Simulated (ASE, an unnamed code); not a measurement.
# A ladder of settings on random fluorite-type alloy of CaF2 and CdF2 (96 atoms), part 2 of 2

One fixed geometry of random fluorite-type alloy of CaF2 and CdF2 (96 atoms) is solved on a ladder of settings. A setting counts as converged where the r.m.s. difference of forces stays under 1 % of the r.m.s. force.

unnamed code; Kohn-Sham DFT, PBE, PAW (set soft_2), plane waves.

The cell: 20 Ca, 64 F and 12 Cd. The host structure and its lattice constant were typed by rule, without a check against the phase diagram. Only the Γ point is sampled in the main run, in a cell whose shortest periodic width is 11 Å.

So far. Step 7 (Dispersion D3(BJ)): Forces differ from the reference by 2.3 meV/Å r.m.s., 0.28 % of their size; the pressure by -1.9 GPa. Step 8 (Functional HSE06): Forces differ from the reference by 48 meV/Å r.m.s., 5.9 % of their size; the pressure by -2.5 GPa and the gap by +2.0 eV. It took 4.7 min and 18 cycles; the reference's time can't be set against it, since the two runs asked for unlike analyses.

## 10. What the reference run shows

With the settings judged, the reference run is read for its physics.

Length of the force by element:

```tsv
element	coordination	atoms	mean length of the force (eV/Å)	spread	least	most
Ca	all	20	1.47	0.781	0.428	4.13
Cd	all	12	1.39	0.497	0.775	2.27
F	all	64	1.09	0.657	0.198	3.82
```

Löwdin charges by element (they lack the spilled electrons, 0.061 e an atom on average):

```tsv
element	coordination	atoms	mean charge (e)	spread	least	most
Ca	all	20	1.74	0.0026	1.73	1.74
Cd	all	12	1.55	0.0067	1.54	1.56
F	all	64	-0.743	0.0155	-0.769	-0.703
```

Charge against the make-up of the first shell:

```tsv
Ca neighbours of F	atoms	mean charge (e)
0	1	-0.703
1	7	-0.716
2	23	-0.735
3	25	-0.751
4	8	-0.767
```

States in the cell by windows of 1 eV, zero at the Fermi level; the larger projections on atomic orbitals stand beside the total:

```tsv
from (eV)	to (eV)	total	F p	Cd d
-14	-7	0.0	0.0	0.0
-7	-6	10.0	2.0	8.0
-6	-5	86.2	12.3	73.2
-5	-4	30.3	7.4	21.6
-4	-3	51.0	43.9	3.0
-3	-2	124.4	114.4	4.8
-2	-1	126.4	117.9	5.4
-1	0	74.6	70.2	3.5
0	1	1.1	1.0	0.0
1	3	0.0	0.0	0.0
3	4	2.0	0.2	0.0
4	5	1.4	0.3	0.0
```

With fixed occupations the program's Fermi level is the highest filled level; weight inside the gap is the broadening of levels at its edges.

Between -26 and -14 eV lie 248 more states.

The stored curve holds about 752 of the 888 electrons; the rest, give or take the few that broadening carries across the Fermi level, lie in deeper levels below its range.

The levels nearest the highest filled one (over half full), pooled over k-points and spins:

```tsv
level less the highest filled one (eV)	occupation
-0.296	2
-0.275	2
-0.212	2
-0.158	2
-0.0698	2
0	2
3.80	0
5.04	0
5.14	0
5.48	0
5.73	0
5.80	0
```

Valence density in the ac plane at fractional y = 0.003, with atoms of Ca and Cd within 0.2 Å of it. It is the smooth field of the valence electrons, not physical close to the nuclei.

Ten steps, logarithmic in the rise over the least value, from '_' (0 e/Å³) to '@' (21 e/Å³), each cell a mean:
```
##**--..________________..==%%@@%%**::__________________::++**
==--..__________________..::==++++--..__________________..::==
..__________________________........________________________..
__________....::::..____________________....::::::..__________
__________::==++**==::__________________..--**##**--..________
__________--++####++--__________________::**@@@@%%++::________
__________::++****++::__________________::++%%@@%%++..________
__________..::----::..________________....::==++==::..________
____________________________________..............____________
::..____________________....::--::......____________________..
++++--..________________..--**####==..__________________..--++
##**==..________________..++%%@@@@**::__________________..==**
****==..________________..==##@@%%++::__________________..==**
==--..____________________::==++==::..____________________..--
______________________________....____________________________
____________........________________________......____________
__________..--++++--..__________________..::==++==::__________
__________--++####++--__________________::==**##**==..________
__________::++**##++--__________________::==**##**==..________
__________..--====--..__________________..::==++==::__________
______________....__________________________......____________
....______________________..::::::..______________________....
++==::__________________..--**##**==..__________________..--==
##**--..________________..++%%@@@@**::__________________::++**
```
Columns run along a (10.9 Å), rows up along c (10.9 Å). Atoms in or near the plane, at fractional coordinates: Ca at (0.00, 0.99), Ca at (0.25, 0.24), Ca at (0.01, 0.50), Ca at (0.25, 0.76), Cd at (0.50, 0.00), Ca at (0.74, 0.24), Cd at (0.50, 0.50), Cd at (0.75, 0.75).

Electrostatic potential energy in the ac plane at fractional y = 0.003, with atoms of Ca and Cd within 0.2 Å of it. With pseudopotentials it is smooth inside the atoms' cores, unlike the true potential.

Ten even steps from '_' (-43 eV) to '@' (12 eV), each cell a mean:
```
__..++%%@@@@@@@@@@@@@@@@%%++==--==++##@@@@@@@@@@@@@@@@%%##--__
==++%%@@@@@@@@@@@@@@@@@@@@##**++++##%%@@@@@@@@@@@@@@@@@@%%**==
%%%%@@@@@@@@@@@@@@@@@@@@@@@@%%%%%%@@@@@@@@@@@@@@@@@@@@@@@@%%%%
@@@@@@@@@@@@%%####%%%%@@@@@@@@@@@@@@@@@@@@%%####%%%%@@@@@@@@@@
@@@@@@@@@@##==....==##%%@@@@@@@@@@@@@@@@%%**++==++**%%@@@@@@@@
@@@@@@@@%%**..____..**%%@@@@@@@@@@@@@@@@##++----==++##@@@@@@@@
@@@@@@@@@@##--____--##%%@@@@@@@@@@@@@@@@##++==--==++%%@@@@@@@@
@@@@@@@@@@%%##****##%%@@@@@@@@@@@@@@@@@@@@##**++**##@@@@@@@@@@
@@@@@@@@@@@@@@@@@@@@@@@@@@@@@@@@@@@@@@@@@@@@%%%%%%@@@@@@@@@@@@
##%%%%@@@@@@@@@@@@@@@@@@@@%%######%%@@@@@@@@@@@@@@@@@@@@@@%%%%
..--**%%@@@@@@@@@@@@@@@@%%**++====**%%@@@@@@@@@@@@@@@@@@%%**--
____==%%@@@@@@@@@@@@@@@@%%++==----++##@@@@@@@@@@@@@@@@@@##==__
__..++%%@@@@@@@@@@@@@@@@%%**======++##@@@@@@@@@@@@@@@@@@%%==..
++**%%@@@@@@@@@@@@@@@@@@@@%%**++**##@@@@@@@@@@@@@@@@@@@@@@##**
%%@@@@@@@@@@@@@@@@@@@@@@@@@@@@%%@@@@@@@@@@@@@@@@@@@@@@@@@@@@%%
@@@@@@@@@@@@%%%%%%%%@@@@@@@@@@@@@@@@@@@@@@@@%%%%%%@@@@@@@@@@@@
@@@@@@@@@@%%++----++%%@@@@@@@@@@@@@@@@@@%%##==--++##@@@@@@@@@@
@@@@@@@@%%**::____..**%%@@@@@@@@@@@@@@@@##--______++%%@@@@@@@@
@@@@@@@@%%**::____::**%%@@@@@@@@@@@@@@@@##--____..++%%@@@@@@@@
@@@@@@@@@@%%**====**%%@@@@@@@@@@@@@@@@@@%%##==--++##@@@@@@@@@@
@@@@@@@@@@@@@@%%%%%%@@@@@@@@@@@@@@@@@@@@@@@@%%%%%%@@@@@@@@@@@@
%%%%@@@@@@@@@@@@@@@@@@@@@@%%%%####%%@@@@@@@@@@@@@@@@@@@@@@%%%%
--++##@@@@@@@@@@@@@@@@@@%%**++====**%%@@@@@@@@@@@@@@@@@@%%**--
__..++%%@@@@@@@@@@@@@@@@%%++==----==##@@@@@@@@@@@@@@@@%%##--__
```
Columns run along a (10.9 Å; values clipped at the 3rd and 97th percentile), rows up along c (10.9 Å). Atoms in or near the plane, at fractional coordinates: Ca at (0.00, 0.99), Ca at (0.25, 0.24), Ca at (0.01, 0.50), Ca at (0.25, 0.76), Cd at (0.50, 0.00), Ca at (0.74, 0.24), Cd at (0.50, 0.50), Cd at (0.75, 0.75).

Mean Löwdin charges: Ca +1.74, Cd +1.55, F -0.74 e (they miss 0.66 % of the electrons, so they add up to more than the cell's charge). The charge on F changes by -0.017 e for each Ca neighbour that takes the place of another kind, on average.

## 11. Structure statistics

These statistics describe the geometry on which the runs were made.

Density 4.35 g/cm³, 13.38 Å³ an atom.

g(r), total and by pair (bins of 0.2 Å):

```tsv
r (Å)	total	F-F	F-Ca	F-Cd	Ca-Ca	Ca-Cd	Cd-Cd
1.90	0.03	0.00	0.11	0.00	0.00	0.00	0.00
2.10	0.58	0.00	1.31	1.31	0.00	0.00	0.00
2.30	2.79	0.09	6.03	6.46	0.00	0.00	0.00
2.50	2.13	1.22	3.62	3.51	0.00	0.00	0.00
2.70	1.76	3.56	0.51	0.29	0.00	0.00	0.00
2.90	0.67	1.51	0.00	0.00	0.00	0.00	0.00
3.10	0.06	0.14	0.00	0.00	0.00	0.00	0.00
3.30	0.00	0.00	0.00	0.00	0.00	0.00	0.00
3.50	0.15	0.30	0.00	0.00	0.40	0.00	0.00
3.70	1.57	2.40	0.00	0.00	4.04	4.92	5.09
3.90	2.04	2.81	0.00	0.00	7.41	7.20	6.60
4.10	0.58	1.00	0.05	0.04	0.78	1.43	0.44
4.30	0.82	0.03	1.98	1.56	0.00	0.00	0.00
4.50	2.75	0.62	5.38	5.88	0.00	0.00	0.00
4.70	1.57	1.60	1.98	1.86	0.00	0.00	0.00
4.90	0.30	0.59	0.07	0.09	0.00	0.00	0.00
5.10	0.08	0.14	0.00	0.00	0.00	0.24	0.00
5.30	0.38	0.55	0.00	0.00	1.35	1.12	1.24
5.50	0.54	0.76	0.01	0.02	1.60	1.84	1.65
5.70	0.54	0.32	0.92	0.75	0.16	0.26	0.00
5.90	2.10	1.42	3.17	3.51	0.00	0.00	0.00
6.10	1.76	2.75	1.30	1.09	0.00	0.00	0.00
6.30	0.53	1.10	0.06	0.08	0.13	0.11	0.00
6.50	0.86	1.30	0.00	0.00	2.64	2.54	2.50
6.70	1.62	2.29	0.07	0.10	5.24	4.91	5.57
6.90	1.04	0.54	1.62	1.52	0.77	0.90	0.91
7.10	1.25	0.04	2.69	2.95	0.00	0.00	0.00
7.30	0.31	0.02	0.74	0.54	0.00	0.00	0.13
```

Bonds by pair of elements; cutoffs follow the first minimum of g(r), held within bounds set by covalent radii, and pairs that aren't listed don't count as bonded:

```tsv
pair A-B	cutoff (Å)	bonds	mean length (Å)	spread (Å)	shortest (Å)	B about A	A about B
F-Ca	3.08	160	2.36	0.134	1.93	2.5	8
F-Cd	2.91	96	2.36	0.122	2.05	1.5	8
```

How many atoms have how many bonded neighbours:

```tsv
element	mean	4	8
Ca	8	0	20
Cd	8	0	12
F	4	64	0
```

Bond angles, per cent of each kind in bins of 5°:

```tsv
angle (°)	F-Ca-F	F-Cd-F	Ca-F-Cd	Ca-F-Ca	Cd-F-Cd
60–65	3.9	4.5	0.0	0.0	0.0
65–70	16.4	14.3	0.0	0.0	0.0
70–75	17.5	17.3	0.0	0.0	0.0
75–80	4.5	6.6	0.0	0.0	0.0
80–85	0.5	0.3	0.0	0.0	0.0
85–90	0.0	0.0	0.0	0.0	0.0
90–95	0.0	0.0	0.0	0.0	0.0
95–100	0.7	0.0	1.6	2.1	4.0
100–105	5.9	7.7	17.6	15.8	14.0
105–110	17.5	16.4	38.3	35.6	38.0
110–115	13.6	14.3	34.0	34.2	30.0
115–120	4.6	4.2	7.4	11.6	12.0
120–125	0.5	0.3	1.1	0.7	2.0
125–130	0.0	0.0	0.0	0.0	0.0
130–135	0.0	0.0	0.0	0.0	0.0
135–140	0.0	0.0	0.0	0.0	0.0
140–145	0.0	0.0	0.0	0.0	0.0
145–150	0.0	0.0	0.0	0.0	0.0
150–155	0.0	0.0	0.0	0.0	0.0
155–160	0.0	0.0	0.0	0.0	0.0
160–165	0.0	0.0	0.0	0.0	0.0
165–170	2.1	1.5	0.0	0.0	0.0
170–175	6.4	6.2	0.0	0.0	0.0
175–180	5.7	6.6	0.0	0.0	0.0
```

Bond angles (no mean is given where the spread exceeds 20°):

```tsv
angle	count	mean (°)	spread (°)
F-Ca-F	560	-	-
F-Cd-F	336	-	-
Ca-F-Cd	188	109	4.3
Ca-F-Ca	146	110	4.6
Cd-F-Cd	50	110	5.2
```

First main peaks of g(r), for some of the pairs, lie near 2.72 Å (F-F), 2.33 Å (F-Ca), 2.36 Å (F-Cd), 3.86 Å (Ca-Ca), 3.83 Å (Ca-Cd) and 3.82 Å (Cd-Cd). Counting bonds as in the table, all Ca atoms have 8, all Cd atoms have 8 and all F atoms have 4 bonded neighbours.

Local excerpt of 13 atoms (numbers count through the whole input) about F96, picked at random; x, y, z are measured from there.

```tsv
atom	x	y	z	distance (Å)	bonds	Löwdin charge (e)	Fx	Fy	Fz (eV/Å)
F96	0.00	0.00	0.00	0.00	4	-0.72	-0.38	0.23	0.01
Cd82	1.29	1.32	1.31	2.27	8	1.55	0.16	0.66	1.16
Cd73	-1.37	-1.29	1.28	2.28	8	1.54	-0.31	-0.68	0.71
Ca91	1.41	-1.24	-1.32	2.30	8	1.73	-0.11	-0.59	-0.60
Cd88	-1.51	1.60	-1.29	2.55	8	1.55	1.35	-0.92	-1.49
F92	2.61	0.08	0.06	2.61	4	-0.73	0.17	-0.93	-0.32
F65	0.09	-2.74	0.02	2.74	4	-0.75	-0.73	0.37	-0.30
F44	-2.76	0.18	-0.05	2.77	4	-0.72	0.00	-1.22	0.07
F86	0.03	0.16	-2.83	2.84	4	-0.75	-0.33	-0.76	1.10
F89	-0.08	2.88	0.15	2.89	4	-0.70	0.34	-0.47	-0.29
F74	-0.04	-0.11	2.93	2.93	4	-0.72	-1.54	1.48	-1.90
F39	-2.76	2.61	0.06	3.80	4	-0.71	0.01	1.97	0.09
F78	2.58	0.03	2.80	3.81	4	-0.74	0.50	0.08	-0.56
```

The column of bonds counts only the pairs F-Ca within 3.08 Å, F-Cd within 2.91 Å; other neighbours, such as metal atoms beside each other in a compound, aren't counted, and periodic images can show an atom twice.

## 12. Outcome

```
free energy per atom                             : -1950.5600 eV/atom
density                                          : 4.351 g/cm³
pressure                                         : 6.18 GPa
r.m.s. force component                           : 0.8004 eV/Å
gap (highest filled to lowest empty level) : 3.805 eV
wall time of the 7 DFT runs                      : 8.8 min
```

In words: Tightening the reference moves its forces by 0.055 % with a cutoff of 500 eV and 0.27 % with the k-mesh 2×2×2, within the tolerance. Accuracy low had no effect here: forces stay within 0.002 meV/Å and the energy within 0.002 meV/atom. Among the changes of functional, dispersion, potentials or spin set against this reference, functional HSE06 moves the forces most, by 48 meV/Å r.m.s. (5.9 %). The gap changes by +2.04 eV with HSE06.

Between filled and empty levels lie 3.80 eV (at Γ alone); a semilocal functional tends to put such gaps too low. Counting bonds as in the table, all Ca atoms have 8, all Cd atoms have 8 and all F atoms have 4 bonded neighbours.

What to keep in mind: The geometry was built by rule, was displaced at random and isn't relaxed at this level: its force components are 0.80 eV/Å r.m.s. The pressure of 6.2 GPa belongs to a cell and atoms that aren't relaxed at this level.

Wall times in the study that this comes from, which may hold more runs than are used here (Ca5Cd3F16, 96 atoms), on shared hosts:

| program | run | level | k-mesh | cutoff | hardware | wall time |
| --- | --- | --- | --- | --- | --- | --- |
| ASE | building the cell | – | – | – | 1 thread of Intel Xeon at 2.80GHz (Skylake/Cascade Lake) | 2 s |
| unnamed code | SCF and DOS | PBE | 1×1×1 | 420 eV | 8 threads of Arm Neoverse V2 | 15 s |
| unnamed code | SCF and DOS | PBE | 1×1×1 | 1050 eV | 8 threads of Arm Neoverse V2 | 54 s |
| unnamed code | SCF and DOS | PBE | 1×1×1 | 500 eV | 8 threads of Arm Neoverse V2 | 17 s |
| unnamed code | SCF and DOS (altered settings) | PBE | 1×1×1 | 420 eV | 8 threads of Arm Neoverse V2 | 14 s |
| unnamed code | SCF and DOS | PBE | 2×2×2 | 420 eV | 8 threads of Arm Neoverse V2 | 2.3 min |
| unnamed code | SCF and DOS | PBE+D3(BJ) | 1×1×1 | 420 eV | 8 threads of Arm Neoverse V2 | 14 s |
| unnamed code | SCF and DOS | HSE06 | 1×1×1 | 420 eV | 8 threads of Arm Neoverse V2 | 4.7 min |

[Logs are printed without paths, hosts, clocks, repeated set-up lines and the standing remarks that a program may print on its own settings, such as how far it seeks lower states.]

[Hosts, paths, dates, database ids (printed as entryN), source tags and the programs' standing remarks are cut or masked in the printed files.]
